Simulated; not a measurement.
**What other settings do to the phonons of AlPt3N (built on the sites of a database entry of InNi3N)**

Aim: a phonon run on AlPt3N (built on the sites of a database entry of InNi3N) at the usual settings, then tests of other inputs against it.

Main program and level: unnamed code; DFT RPBE, scalar-relativistic, plane waves, PAW.

Most raw output is cut from this account.

The structure was built from a prototype and need not be the compound's stable phase.

## 1. Set-up

Symmetry: Pm-3m, No. 221, cubic system. The conventional cell has a = 4.209 Å, b = 4.209 Å, c = 4.209 Å, α = 90.00°, β = 90.00°, γ = 90.00°. Nearest to Al lie 12 Pt at 2.98 Å. Pt has 2 N at 2.10 Å nearest. N has 6 Pt at 2.10 Å nearest. Farther neighbours and most contacts between anions are not listed.

## 2. Modes at Γ

The cell comes from relaxations at this level that are not shown. The zone centre comes first: it holds the modes that light can see, as far as symmetry allows. No field response is asked, since the mesh shows no gap.

File input.yaml:

```yaml
crystal:
  lattice:
    - [4.2086436197, 0.0, 0.0]
    - [0.0, 4.2086436197, 0.0]
    - [0.0, 0.0, 4.2086436197]
  atoms:
    - { symbol: Al, position: [0.0, 0.0, 0.0] }
    - { symbol: Pt, position: [0.5, 0.5, 0.0] }
    - { symbol: Pt, position: [0.5, 0.0, 0.5] }
    - { symbol: Pt, position: [0.0, 0.5, 0.5] }
    - { symbol: "N", position: [0.5, 0.5, 0.5] }
kpoints:
  mp_grid: { grid: [8, 8, 8] }
hamiltonian:
  xc: rpbe
scf:
  occupations: { method: methfessel_paxton, width: 0.2 }
output:
  eigenvalues: true
phonons:
  method: dfpt
```

The run is started by

```bash
$ dft run input.yaml --threads 8 --pin off --max-ram 14336MiB --backend cpu --events-out ev --progress --plain --runs-dir out
```

Elapsed: 21 s, on 8 threads of Arm Neoverse V2, shared host; peak memory 1.3 GiB; 2.5 min of CPU time.

This step gave:

- volume per atom: 14.91 Å³
- gap on the k-mesh: 0 eV
- sum-rule residual before enforcement: 5.93e-5 eV/Å²
- point group: m-3m
- highest optical mode at the zone centre (no LO-TO term): 271.2 cm⁻¹
- lowest optical zone-centre mode: -139.7 cm⁻¹

Patterns of degenerate modes are one choice out of their space. The modes at Γ (shares of kinetic energy by element, %) (negative means imaginary):

| mode | frequency (cm⁻¹) | symmetry | Al % | Pt % | N % |
| --- | --- | --- | --- | --- | --- |
| 1 | -139.7 | T1u | 39 | 35 | 26 |
| 2 | -139.7 | T1u | 39 | 35 | 26 |
| 3 | -139.7 | T1u | 39 | 35 | 26 |
| 4 | -96.3 | T2u | 0 | 100 | 0 |
| 5 | -96.3 | T2u | 0 | 100 | 0 |
| 6 | -96.3 | T2u | 0 | 100 | 0 |
| 7 | 0.0 | acoustic | 4 | 93 | 2 |
| 8 | 0.0 | acoustic | 4 | 93 | 2 |
| 9 | 0.0 | acoustic | 4 | 93 | 2 |
| 10 | 61.6 | T1u | 54 | 37 | 9 |
| 11 | 61.6 | T1u | 54 | 37 | 9 |
| 12 | 61.6 | T1u | 54 | 37 | 9 |
| 13 | 271.2 | T1u | 2 | 35 | 63 |
| 14 | 271.2 | T1u | 2 | 35 | 63 |
| 15 | 271.2 | T1u | 2 | 35 | 63 |

Displacements in mode 2 (-139.7 cm⁻¹), the largest set to 1:
```
Al1 -0.28  0.42  0.89
Pt2  0.06 -0.09  0.17
Pt3  0.06  0.08 -0.18
Pt4 -0.05 -0.09 -0.18
N5  -0.31  0.47  1.00
```

Displacements in mode 13 (271.2 cm⁻¹), the largest set to 1:
```
Al1 -0.14  0.00  0.00
Pt2  0.06  0.00  0.00
Pt3  0.06  0.00  0.00
Pt4 -0.18  0.00  0.00
N5   1.00  0.00  0.00
```

Before it was imposed, the acoustic sum rule was missed by 5.9e-5 eV/Å². Small misses are needed for a sound result but don't prove that mesh and cutoff are converged. The lowest optical mode is imaginary, 139.7i cm⁻¹, so the energy falls along it.

## 3. Phonons on a q mesh

Stability and thermal properties need the whole zone. Linear response on a 4×4×4 q mesh gives force constants as far as a supercell of that size would.

input.yaml, as its differences from that of step 2:

```diff
@@ -21 +21,8 @@
   method: dfpt
+  qmesh: [4, 4, 4]
+  temperatures: { t_max: 1000, t_step: 50 }
+  qpath:
+    path:
+      - [[0.0, 0.0, 0.0], [0.0, 0.5, 0.0], [0.5, 0.5, 0.0], [0.0, 0.0, 0.0], [0.5, 0.5, 0.5], [0.0, 0.5, 0.0]]
+      - [[0.5, 0.5, 0.5], [0.5, 0.5, 0.0]]
+    npoints: 10
```

Wall time 8.5 min (8 threads); peak memory 3.2 GiB; 65 min of CPU time.

This step gave:

```
sum-rule residual before enforcement                    : 5.60e-5 eV/Å²
lowest frequency on the path                            : -139.7 cm⁻¹
highest frequency on the path or at a solved wavevector : 513.3 cm⁻¹
lowest mode on the q mesh (acoustic modes at Γ apart)   : -139.7 cm⁻¹
```

Frequencies (cm⁻¹) solved at each irreducible wavevector; negative means imaginary. Frequencies by wavevector, by row:

| q in reciprocal lattice units | star | mode 1 | mode 2 | mode 3 | mode 4 | mode 13 | mode 14 | mode 15 |
| --- | --- | --- | --- | --- | --- | --- | --- | --- |
| 0 0 0 | 1 | -139.7 | -139.7 | -139.7 | -96.3 | 271.2 | 271.2 | 271.2 |
| 0 0 0.25 | 6 | -126.5 | -126.5 | -86.1 | -86.1 | 279.7 | 279.7 | 400.6 |
| 0 0 -0.5 | 3 | -105.7 | -105.7 | -83.4 | -69.5 | 290 | 290 | 513.3 |
| 0 0.25 0.25 | 12 | -109.2 | -88.9 | -83.9 | -69.7 | 288.6 | 394.8 | 395.5 |
| 0 0.25 -0.5 | 12 | -93.8 | -81.8 | -67.8 | -65.5 | 299.5 | 385.1 | 503.1 |
| 0 -0.5 -0.5 | 3 | -73.5 | -67.7 | -67.7 | -67.5 | 308 | 492 | 492 |
| 0.25 0.25 0.25 | 8 | -93.1 | -84.5 | -84.5 | -49.8 | 383.5 | 383.5 | 394.7 |
| 0.25 0.25 -0.5 | 12 | -86.8 | -82.3 | -63.3 | -25.8 | 372.7 | 384.4 | 497.7 |
| 0.25 -0.5 -0.5 | 6 | -73 | -73 | -66.7 | 32.3 | 380.6 | 492.8 | 492.8 |
| -0.5 -0.5 -0.5 | 1 | -65.7 | -65.7 | -65.7 | -27.9 | 489.4 | 489.4 | 489.4 |

Symmetry leaves 10 wavevectors to solve. The lowest mode among them, the acoustic zeros apart, lies at Γ and is imaginary, 139.7i cm⁻¹, so the energy falls along it.

## 4. Test: looser force threshold

The change under test: looser force threshold. Small displacements give small forces, which a loose threshold can swamp. Against the base run the input also has finite displacements, to which this key belongs, in place of linear response, in the unit cell and a cap on SCF iterations.

input.yaml, the sections that differ from step 3:

```yaml
scf:
  occupations: { method: methfessel_paxton, width: 0.2 }
  max_iter: 100
phonons:
  method: fd
  supercell: [1, 1, 1]
  dr2_threshold: 0.0001
  amplitude: 0.002
# crystal, kpoints, hamiltonian, output: as in step 3
```

The job ended after 5.9 s (8 threads; peak memory 0.64 GiB).

The run finished. A setting was moved off its sound value on purpose, so it serves as a test and not as the result.

The fault put into the input: a force threshold too loose for the displacement.

## 5. Test: a typed displacement of 0.03 Å

The change under test: a typed displacement of 0.03 Å. A short step drowns in force noise and a long one picks up anharmonic terms. Against the base run the input also has finite displacements, to which this key belongs, in place of linear response, in the unit cell.

input.yaml, as its differences from that of step 4:

```diff
@@ -17,3 +17,2 @@
   occupations: { method: methfessel_paxton, width: 0.2 }
-  max_iter: 100
 output:
@@ -23,3 +22,2 @@
   supercell: [1, 1, 1]
-  dr2_threshold: 0.0001
-  amplitude: 0.002
+  amplitude: 0.03
```

Elapsed: 25 s, on 8 threads; peak memory 0.65 GiB; 3.1 min of CPU time.

This step gave:

```
sum-rule residual before enforcement                    : 8.29e-4 eV/Å²
highest optical mode at the zone centre (no LO-TO term) : 271.3 cm⁻¹
lowest optical zone-centre mode                         : -139.6 cm⁻¹
```

Patterns of degenerate modes are one choice out of their space. Modes at Γ, with each element's share of the kinetic energy (negative means imaginary):

| mode | frequency (cm⁻¹) | symmetry | Al % | Pt % | N % |
| --- | --- | --- | --- | --- | --- |
| 1 | -139.6 | T1u | 39 | 35 | 26 |
| 2 | -139.6 | T1u | 39 | 35 | 26 |
| 3 | -139.6 | T1u | 39 | 35 | 26 |
| 4 | -96.3 | T2u | 0 | 100 | 0 |
| 5 | -96.3 | T2u | 0 | 100 | 0 |
| 6 | -96.3 | T2u | 0 | 100 | 0 |
| 7 | 0.0 | acoustic | 4 | 93 | 2 |
| 8 | 0.0 | acoustic | 4 | 93 | 2 |
| 9 | 0.0 | acoustic | 4 | 93 | 2 |
| 10 | 61.6 | T1u | 54 | 37 | 9 |
| 11 | 61.6 | T1u | 54 | 37 | 9 |
| 12 | 61.6 | T1u | 54 | 37 | 9 |
| 13 | 271.3 | T1u | 2 | 35 | 63 |
| 14 | 271.3 | T1u | 2 | 35 | 63 |
| 15 | 271.3 | T1u | 2 | 35 | 63 |

With finite displacements and a typed displacement of 0.03 Å in place of linear response, the modes at Γ move by up to 0.1 cm⁻¹. The program judged the typed step too long and went on with 0.0075 Å, as its log says.

## 6. Results

| Property | Result |
| --- | --- |
| highest optical mode at the zone centre (no LO-TO term), base | 271 cm⁻¹ |
| lowest optical zone-centre mode, base | -140 cm⁻¹ |
| highest optical mode at the zone centre (no LO-TO term), a typed displacement of 0.03 Å | 271 cm⁻¹ |
| lowest optical zone-centre mode, a typed displacement of 0.03 Å | -140 cm⁻¹ |

Of the tests that ran, the largest move (20.7 cm⁻¹) comes with looser force threshold. With finite displacements and looser force threshold in place of linear response, the modes at Γ move by up to 20.7 cm⁻¹, and the result is not to be trusted. With finite displacements and a typed displacement of 0.03 Å in place of linear response, the modes at Γ move by up to 0.1 cm⁻¹. The program judged the typed step too long and went on with 0.0075 Å, as its log says. The base run itself has imaginary modes: it ran to its end, but the structure is not a minimum. With no gap, or one that is small against the smearing, the frequencies hang on the k mesh and the smearing, most of all near Kohn anomalies. Spin-orbit coupling is left out, which can matter for the heavy elements here. The starting cell was built on a prototype and not taken from a measurement, so the phase need not exist. These are harmonic frequencies at zero temperature: anharmonic shifts, linewidths and thermal expansion are left out.

[Logs are printed without paths, hosts, clocks, repeated set-up lines and the standing remarks that a program may print on its own settings, such as how far it seeks lower states.]

[Hosts, paths, dates, database ids (printed as entryN), source tags and the programs' standing remarks are cut or masked in the printed files.]
